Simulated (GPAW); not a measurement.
## 1T-VSe2 monolayer in an electric field

How does 1T-VSe2 monolayer screen a perpendicular field?

Calculated with GPAW 26.7.0; GPAW, PAW setups; layer in a repeated cell with vacuum, relaxation of atoms and in-plane cell, in the first sound run; inputs show where later runs differ.

Report form: the programs' logs are mostly left out.

**1. Set-up**

The cell holds 3 atoms: 2 Se and 1 V. Its edges and angles: a = 3.330 Å, b = 3.330 Å, c = 21.492 Å, α = 90.0°, β = 90.0°, γ = 120.0°. Vacuum lies along c.

**2. Relaxation**

The atoms are relaxed first, since the surface dipole, and with it the work function, follows the positions of the outer layers.

run.py reads:

```python
import json
import numpy as np
from ase import Atoms
from ase.filters import FrechetCellFilter
from ase.optimize import BFGS
from gpaw import GPAW, PW

slab = Atoms(
    ['Se', 'V', 'Se'],
    positions=[
        [1.66500, 0.96129, 9.00000],
        [0.00000, 0.00000, 10.74588],
        [-0.00000, 1.92258, 12.49177]],
    cell=[[3.33, 0.0, 0.0], [-1.665, 2.88386, 0.0], [0.0, 0.0, 21.4918]],
    pbc=[True, True, True],
    magmoms=[0.0, 1.0, 0.0])

slab.calc = GPAW(mode=PW(600), xc='PBE', kpts={'size': (12, 12, 1), 'gamma': True},
                 occupations={'name': 'fermi-dirac', 'width': 0.05}, nbands='160%',
                 convergence={'density': 1e-05}, maxiter=200,
                 symmetry={'tolerance': 1e-3}, txt='slab.txt')
result = {}
# The in-plane cell is free; stress needs a cell that repeats along all three vectors
path = []
opt = BFGS(FrechetCellFilter(slab, mask=[1, 1, 0, 0, 0, 1]), maxstep=0.2)
opt.attach(lambda: path.append((slab.get_potential_energy(), slab.positions.tolist(), slab.get_forces().tolist())))
result['relaxed'] = bool(opt.run(fmax=0.02, steps=45))
result['path'] = path
result['cell'] = slab.cell.tolist()
print('in-plane lattice', slab.cell.cellpar().round(4)[[0, 1, 5]])
energy = slab.get_potential_energy()
fermi = slab.calc.get_fermi_level()
v = slab.calc.get_electrostatic_potential().mean((0, 1)) - fermi
n = slab.calc.get_pseudo_density().mean((0, 1))
L = slab.cell[2, 2]
z = np.arange(len(v)) * L / len(v)
low, high = slab.positions[:, 2].min(), slab.positions[:, 2].max()
below, above = np.interp([low - 6.8, high + 6.8], z, v)
slopes = [np.interp(x, z, np.gradient(v, z)) for x in (low - 6.8, high + 6.8)]
eps = np.array([[slab.calc.get_eigenvalues(k, s) for k in range(len(slab.calc.get_ibz_k_points()))]
                for s in range(slab.calc.get_number_of_spins())]) - fermi
top, bottom = eps[eps < 0].max(), eps[eps > 0].min()
dipole = slab.get_dipole_moment()[2]
print(f'energy {energy:.4f} eV, Fermi level {fermi:.4f} eV, dipole {dipole:.5f} e A')
print(f'potential 6.8 A off the faces, from the Fermi level: lower {below:.4f} eV, upper {above:.4f} eV')
print(f'slope of the potential there: lower {slopes[0]:.5f}, upper {slopes[1]:.5f} eV/A')
print(f'nearest levels on the mesh: {top:.4f} and {bottom:.4f} eV')
print('magnetic moment', round(slab.get_magnetic_moment(), 3))
result.update(energy=energy, fermi=fermi, dipole=dipole, below=below, above=above, slopes=slopes, edges=[top, bottom],
              z=z.tolist(), v=v.tolist(), n=n.tolist(), positions=slab.positions.tolist(),
              forces=slab.get_forces(apply_constraint=False).tolist(), moments=slab.get_magnetic_moments().tolist())
json.dump(result, open('result.json', 'w'))
```

Command:

```bash
OMP_NUM_THREADS=1 OPENBLAS_NUM_THREADS=1 python run.py
```

Run time: 15 min. Hardware: 1 thread of Arm Neoverse V1, shared host; peak memory 0.5 GiB.

This step gave:

* dipole along the normal: -1.47e-4 e·Å
* levels nearest the Fermi level on the mesh: -0.01214, 0.02684 eV from the Fermi level
* site moments: -0.03857, 0.7121, -0.03857 μB
* sum of the site moments: 0.6350 μB

Table of electrostatic potential energy of an electron (without an applied field's), less the Fermi level, planar mean by z:

```
z (Å)  electrostatic potential energy of an electron (without an applied field's), less the Fermi level, planar mean (eV)
  0.0                                                                                                                5.00
  0.5                                                                                                                5.00
  1.0                                                                                                                5.00
  1.5                                                                                                                5.00
  2.0                                                                                                                5.00
  2.5                                                                                                                5.00
  3.0                                                                                                                5.00
  3.5                                                                                                                5.00
  4.0                                                                                                                5.00
  4.5                                                                                                                5.00
  5.0                                                                                                                5.00
  5.5                                                                                                                5.00
  6.0                                                                                                                4.99
  6.5                                                                                                                4.98
  7.0                                                                                                                4.92
  7.5                                                                                                                4.65
  8.0                                                                                                                3.42
  8.5                                                                                                               -1.93
  9.0                                                                                                               -17.0
  9.5                                                                                                               -12.6
 10.0                                                                                                               -4.68
 10.5                                                                                                               -11.0
 11.0                                                                                                               -10.9
 11.5                                                                                                               -4.66
 12.0                                                                                                               -12.8
 12.5                                                                                                               -16.7
 13.0                                                                                                               -1.77
 13.5                                                                                                                3.46
 14.0                                                                                                                4.66
 14.5                                                                                                                4.93
 15.0                                                                                                                4.98
 15.5                                                                                                                5.00
 16.0                                                                                                                5.00
 16.5                                                                                                                5.00
 17.0                                                                                                                5.00
 17.5                                                                                                                5.00
 18.0                                                                                                                5.00
 18.5                                                                                                                5.00
 19.0                                                                                                                5.00
 19.5                                                                                                                5.00
 20.0                                                                                                                5.00
 20.5                                                                                                                5.00
 21.0                                                                                                                5.00
```

The pseudo valence density, planar mean oscillates, so the rows of the table below give means over windows of 1 Å about each position, cut where the curve ends. Its maxima inside the range that stand out by 2 % of the span (Å: e/Å³): 8.8: 0.375, 9.6: 0.444, 10.7: 1.49, 11.9: 0.444, 12.7: 0.375. Its minima: 9.1: 0.214, 10.0: 0.391, 11.5: 0.391, 12.4: 0.214.

Pseudo valence density, planar mean against z; means over each step:

| z (Å) | pseudo valence density, planar mean (e/Å³) |
| --- | --- |
| 5 | 1.5e-5 |
| 6 | 2.9e-4 |
| 7 | 0.00581 |
| 8 | 0.105 |
| 9 | 0.309 |
| 10 | 0.531 |
| 11 | 0.993 |
| 12 | 0.354 |
| 13 | 0.244 |
| 14 | 0.0258 |
| 15 | 0.00125 |
| 16 | 6.4e-5 |

Site moment by atom:

```csv
atom,site moment (μB)
Se1,-0.039
V2,0.712
Se3,-0.039
```

The relaxation lowered the energy of the cell by 0.274 eV (energies extrapolated to zero smearing; the optimiser's log prints free energies). The largest force left on a free atom is 0.011 eV/Å.

**3. Plane waves, PBE**

The work function is the vacuum plateau of the electrostatic potential less the Fermi level; a dipole layer lets the two faces have plateaus of their own.

This step: GPAW, PAW setups; slab in vacuum (GPAW 26.7.0).

The cell differs from the one that the last finished run ended in (c 21.492 → 21.155 Å).

Edit run.py of step 2 so:

```diff
@@ -3,4 +3,2 @@
 from ase import Atoms
-from ase.filters import FrechetCellFilter
-from ase.optimize import BFGS
 from gpaw import GPAW, PW
@@ -10,22 +8,15 @@
     positions=[
-        [1.66500, 0.96129, 9.00000],
-        [0.00000, 0.00000, 10.74588],
-        [-0.00000, 1.92258, 12.49177]],
-    cell=[[3.33, 0.0, 0.0], [-1.665, 2.88386, 0.0], [0.0, 0.0, 21.4918]],
-    pbc=[True, True, True],
+        [1.67580, 0.96752, 9.00000],
+        [0.00000, 0.00000, 10.57771],
+        [-0.00000, 1.93505, 12.15542]],
+    cell=[[3.35159, 0.0, 0.0], [-1.6758, 2.90256, 0.0], [0.0, 0.0, 21.1554]],
+    pbc=[True, True, False],
     magmoms=[0.0, 1.0, 0.0])
 
-slab.calc = GPAW(mode=PW(600), xc='PBE', kpts={'size': (12, 12, 1), 'gamma': True},
+slab.calc = GPAW(mode=PW(400), xc='PBE', kpts={'size': (12, 12, 1), 'gamma': True},
                  occupations={'name': 'fermi-dirac', 'width': 0.05}, nbands='160%',
                  convergence={'density': 1e-05}, maxiter=200,
+                 poissonsolver={'dipolelayer': 'xy'},
                  symmetry={'tolerance': 1e-3}, txt='slab.txt')
 result = {}
-# The in-plane cell is free; stress needs a cell that repeats along all three vectors
-path = []
-opt = BFGS(FrechetCellFilter(slab, mask=[1, 1, 0, 0, 0, 1]), maxstep=0.2)
-opt.attach(lambda: path.append((slab.get_potential_energy(), slab.positions.tolist(), slab.get_forces().tolist())))
-result['relaxed'] = bool(opt.run(fmax=0.02, steps=45))
-result['path'] = path
-result['cell'] = slab.cell.tolist()
-print('in-plane lattice', slab.cell.cellpar().round(4)[[0, 1, 5]])
 energy = slab.get_potential_energy()
```

Elapsed: 66 s, on 1 thread; peak memory 0.25 GiB.

This step gave:

```
dipole along the normal                    : 3.45e-4 e·Å
levels nearest the Fermi level on the mesh : -0.01289, 0.02630 eV from the Fermi level
upper work function                        : 5.000 eV
lower work function                        : 5.003 eV
site moments                               : -0.03842, 0.7100, -0.03842 μB
sum of the site moments                    : 0.6332 μB
```

The electrostatic potential energy of an electron (without an applied field's), less the Fermi level, planar mean by z:

| z (Å) | electrostatic potential energy of an electron (without an applied field's), less the Fermi level, planar mean (eV) |
| --- | --- |
| 0.0 | 5.00 |
| 0.5 | 5.00 |
| 1.0 | 5.00 |
| 1.5 | 5.00 |
| 2.0 | 5.00 |
| 2.5 | 5.00 |
| 3.0 | 5.00 |
| 3.5 | 5.00 |
| 4.0 | 5.00 |
| 4.5 | 5.00 |
| 5.0 | 5.00 |
| 5.5 | 5.00 |
| 6.0 | 5.00 |
| 6.5 | 4.97 |
| 7.0 | 4.87 |
| 7.5 | 4.42 |
| 8.0 | 2.37 |
| 8.5 | -6.00 |
| 9.0 | -19.6 |
| 9.5 | -7.96 |
| 10.0 | -5.80 |
| 10.5 | -12.9 |
| 11.0 | -7.98 |
| 11.5 | -5.52 |
| 12.0 | -17.8 |
| 12.5 | -11.0 |
| 13.0 | 0.801 |
| 13.5 | 4.07 |
| 14.0 | 4.79 |
| 14.5 | 4.95 |
| 15.0 | 4.99 |
| 15.5 | 5.00 |
| 16.0 | 5.00 |
| 16.5 | 5.00 |
| 17.0 | 5.00 |
| 17.5 | 5.00 |
| 18.0 | 5.00 |
| 18.5 | 5.00 |
| 19.0 | 5.00 |
| 19.5 | 5.00 |
| 20.0 | 5.00 |
| 20.5 | 5.00 |
| 21.0 | 5.00 |

The pseudo valence density, planar mean oscillates, so the rows of the table below give means over windows of 1 Å about each position, cut where the curve ends. Its maxima inside the range that stand out by 2 % of the span (Å: e/Å³): 8.6: 0.374, 9.5: 0.440, 10.6: 1.55, 11.7: 0.440, 12.5: 0.374. Its minima: 9.1: 0.231, 9.7: 0.398, 11.4: 0.398, 12.1: 0.231.

The pseudo valence density, planar mean by z; means over each step:

z (Å), pseudo valence density, planar mean (e/Å³) and a bar:
```
        5       0.00 
        6       0.00 
        7       0.01 
        8       0.15 ######
        9       0.33 ############
       10       0.69 #########################
       11       0.84 ##############################
       12       0.34 ############
       13       0.20 #######
       14       0.02 #
       15       0.00 
       16       0.00
```

The potential is flat to 8.9e-6 eV/Å where it is read, so the vacuum is wide enough.

**4. Field on**

A uniform field along the normal polarises the slab; the atoms stay fixed, so this is the electronic response alone.

Edit run.py of step 3 so:

```diff
@@ -4,2 +4,3 @@
 from gpaw import GPAW, PW
+from gpaw.external import ConstantElectricField
 
@@ -19,2 +20,3 @@
                  poissonsolver={'dipolelayer': 'xy'},
+                 external=ConstantElectricField(-0.2, [0, 0, 1]),
                  symmetry={'tolerance': 1e-3}, txt='slab.txt')
```

The job ended after 4.4 min (1 thread; peak memory 0.44 GiB).

This step gave:

| Item | Value |
| --- | --- |
| dipole along the normal | -0.05831 e·Å |
| levels nearest the Fermi level on the mesh | -0.01253, 0.02626 eV from the Fermi level |
| site moments | -0.03810, 0.7101, -0.03875 μB |
| potential below the slab, the applied field's own ramp left out | 4.462 eV from the Fermi level |
| potential above the slab, the applied field's own ramp left out | 5.547 eV from the Fermi level |

Table of electrostatic potential energy of an electron (without an applied field's), less the Fermi level, planar mean by z:

| z (Å) | electrostatic potential energy of an electron (without an applied field's), less the Fermi level, planar mean (eV) |
| --- | --- |
| 0 | 5.00 |
| 1 | 4.46 |
| 2 | 4.46 |
| 3 | 4.46 |
| 4 | 4.46 |
| 5 | 4.46 |
| 6 | 4.46 |
| 7 | 4.34 |
| 8 | 1.90 |
| 9 | -19.9 |
| 10 | -5.91 |
| 11 | -7.90 |
| 12 | -17.5 |
| 13 | 1.25 |
| 14 | 5.32 |
| 15 | 5.53 |
| 16 | 5.55 |
| 17 | 5.55 |
| 18 | 5.55 |
| 19 | 5.55 |
| 20 | 5.55 |
| 21 | 5.25 |

The dipole is now -0.0583 e Å, against 3.5e-4 in the run without a field.

**5. In a field**

Edit run.py of step 4 so:

```diff
@@ -20,3 +20,3 @@
                  poissonsolver={'dipolelayer': 'xy'},
-                 external=ConstantElectricField(-0.2, [0, 0, 1]),
+                 external=ConstantElectricField(-0.1, [0, 0, 1]),
                  symmetry={'tolerance': 1e-3}, txt='slab.txt')
```

Wall time 4.4 min (1 thread); peak memory 0.44 GiB.

This step gave:

| Property | Result |
| --- | --- |
| dipole along the normal | -0.02915 e·Å |
| levels nearest the Fermi level on the mesh | -0.01254, 0.02626 eV from the Fermi level |
| site moments | -0.03827, 0.7101, -0.03859 μB |
| potential below the slab, the applied field's own ramp left out | 4.731 eV from the Fermi level |
| potential above the slab, the applied field's own ramp left out | 5.273 eV from the Fermi level |

Table of electrostatic potential energy of an electron (without an applied field's), less the Fermi level, planar mean by z:

| z (Å) | electrostatic potential energy of an electron (without an applied field's), less the Fermi level, planar mean (eV) |
| --- | --- |
| 0.0 | 5.00 |
| 0.5 | 4.73 |
| 1.0 | 4.73 |
| 1.5 | 4.73 |
| 2.0 | 4.73 |
| 2.5 | 4.73 |
| 3.0 | 4.73 |
| 3.5 | 4.73 |
| 4.0 | 4.73 |
| 4.5 | 4.73 |
| 5.0 | 4.73 |
| 5.5 | 4.73 |
| 6.0 | 4.72 |
| 6.5 | 4.70 |
| 7.0 | 4.61 |
| 7.5 | 4.16 |
| 8.0 | 2.13 |
| 8.5 | -6.20 |
| 9.0 | -19.8 |
| 9.5 | -8.07 |
| 10.0 | -5.85 |
| 10.5 | -12.9 |
| 11.0 | -7.94 |
| 11.5 | -5.43 |
| 12.0 | -17.6 |
| 12.5 | -10.8 |
| 13.0 | 1.03 |
| 13.5 | 4.32 |
| 14.0 | 5.06 |
| 14.5 | 5.22 |
| 15.0 | 5.26 |
| 15.5 | 5.27 |
| 16.0 | 5.27 |
| 16.5 | 5.27 |
| 17.0 | 5.27 |
| 17.5 | 5.27 |
| 18.0 | 5.27 |
| 18.5 | 5.27 |
| 19.0 | 5.27 |
| 19.5 | 5.27 |
| 20.0 | 5.27 |
| 20.5 | 5.27 |
| 21.0 | 5.12 |

The dipole is now -0.0292 e Å, against 3.5e-4 in the run without a field.

**6. In a field**

Edit run.py of step 5 so:

```diff
@@ -20,3 +20,3 @@
                  poissonsolver={'dipolelayer': 'xy'},
-                 external=ConstantElectricField(-0.1, [0, 0, 1]),
+                 external=ConstantElectricField(-0.05, [0, 0, 1]),
                  symmetry={'tolerance': 1e-3}, txt='slab.txt')
```

The job ended after 4.4 min (1 thread; peak memory 0.44 GiB).

**7. In a field**

Edit run.py of step 6 so:

```diff
@@ -20,3 +20,3 @@
                  poissonsolver={'dipolelayer': 'xy'},
-                 external=ConstantElectricField(-0.05, [0, 0, 1]),
+                 external=ConstantElectricField(0.05, [0, 0, 1]),
                  symmetry={'tolerance': 1e-3}, txt='slab.txt')
```

Elapsed: 4.4 min, on 1 thread; peak memory 0.44 GiB.

Table of electrostatic potential energy of an electron (without an applied field's), less the Fermi level, planar mean by z:

| z (Å) | electrostatic potential energy of an electron (without an applied field's), less the Fermi level, planar mean (eV) |
| --- | --- |
| 0.0 | 5.00 |
| 0.5 | 5.14 |
| 1.0 | 5.14 |
| 1.5 | 5.14 |
| 2.0 | 5.14 |
| 2.5 | 5.14 |
| 3.0 | 5.14 |
| 3.5 | 5.14 |
| 4.0 | 5.14 |
| 4.5 | 5.14 |
| 5.0 | 5.14 |
| 5.5 | 5.14 |
| 6.0 | 5.13 |
| 6.5 | 5.11 |
| 7.0 | 5.00 |
| 7.5 | 4.54 |
| 8.0 | 2.49 |
| 8.5 | -5.90 |
| 9.0 | -19.5 |
| 9.5 | -7.91 |
| 10.0 | -5.77 |
| 10.5 | -12.9 |
| 11.0 | -8.00 |
| 11.5 | -5.56 |
| 12.0 | -17.8 |
| 12.5 | -11.1 |
| 13.0 | 0.690 |
| 13.5 | 3.95 |
| 14.0 | 4.66 |
| 14.5 | 4.82 |
| 15.0 | 4.86 |
| 15.5 | 4.86 |
| 16.0 | 4.87 |
| 16.5 | 4.87 |
| 17.0 | 4.87 |
| 17.5 | 4.87 |
| 18.0 | 4.87 |
| 18.5 | 4.87 |
| 19.0 | 4.87 |
| 19.5 | 4.87 |
| 20.0 | 4.87 |
| 20.5 | 4.87 |
| 21.0 | 4.94 |

**8. Field on**

Edit run.py of step 7 so:

```diff
@@ -20,3 +20,3 @@
                  poissonsolver={'dipolelayer': 'xy'},
-                 external=ConstantElectricField(0.05, [0, 0, 1]),
+                 external=ConstantElectricField(0.1, [0, 0, 1]),
                  symmetry={'tolerance': 1e-3}, txt='slab.txt')
```

Elapsed: 4.4 min, on 1 thread; peak memory 0.44 GiB.

Table of electrostatic potential energy of an electron (without an applied field's), less the Fermi level, planar mean by z:

| z (Å) | electrostatic potential energy of an electron (without an applied field's), less the Fermi level, planar mean (eV) |
| --- | --- |
| 0.0 | 5.00 |
| 0.5 | 5.27 |
| 1.0 | 5.27 |
| 1.5 | 5.27 |
| 2.0 | 5.27 |
| 2.5 | 5.27 |
| 3.0 | 5.27 |
| 3.5 | 5.27 |
| 4.0 | 5.27 |
| 4.5 | 5.27 |
| 5.0 | 5.27 |
| 5.5 | 5.27 |
| 6.0 | 5.27 |
| 6.5 | 5.24 |
| 7.0 | 5.14 |
| 7.5 | 4.67 |
| 8.0 | 2.60 |
| 8.5 | -5.80 |
| 9.0 | -19.5 |
| 9.5 | -7.86 |
| 10.0 | -5.74 |
| 10.5 | -12.9 |
| 11.0 | -8.02 |
| 11.5 | -5.61 |
| 12.0 | -17.9 |
| 12.5 | -11.2 |
| 13.0 | 0.578 |
| 13.5 | 3.82 |
| 14.0 | 4.53 |
| 14.5 | 4.69 |
| 15.0 | 4.72 |
| 15.5 | 4.73 |
| 16.0 | 4.73 |
| 16.5 | 4.73 |
| 17.0 | 4.73 |
| 17.5 | 4.73 |
| 18.0 | 4.73 |
| 18.5 | 4.73 |
| 19.0 | 4.73 |
| 19.5 | 4.73 |
| 20.0 | 4.73 |
| 20.5 | 4.73 |
| 21.0 | 4.88 |

The dipole is now 0.0292 e Å, against 3.5e-4 in the run without a field.

(Continued in part 2 of 2.)

[Logs are printed without paths, hosts, clocks, repeated set-up lines and the standing remarks that a program may print on its own settings, such as how far it seeks lower states.]

[Hosts, paths, dates, database ids (printed as entryN), source tags and the programs' standing remarks are cut or masked in the printed files.]
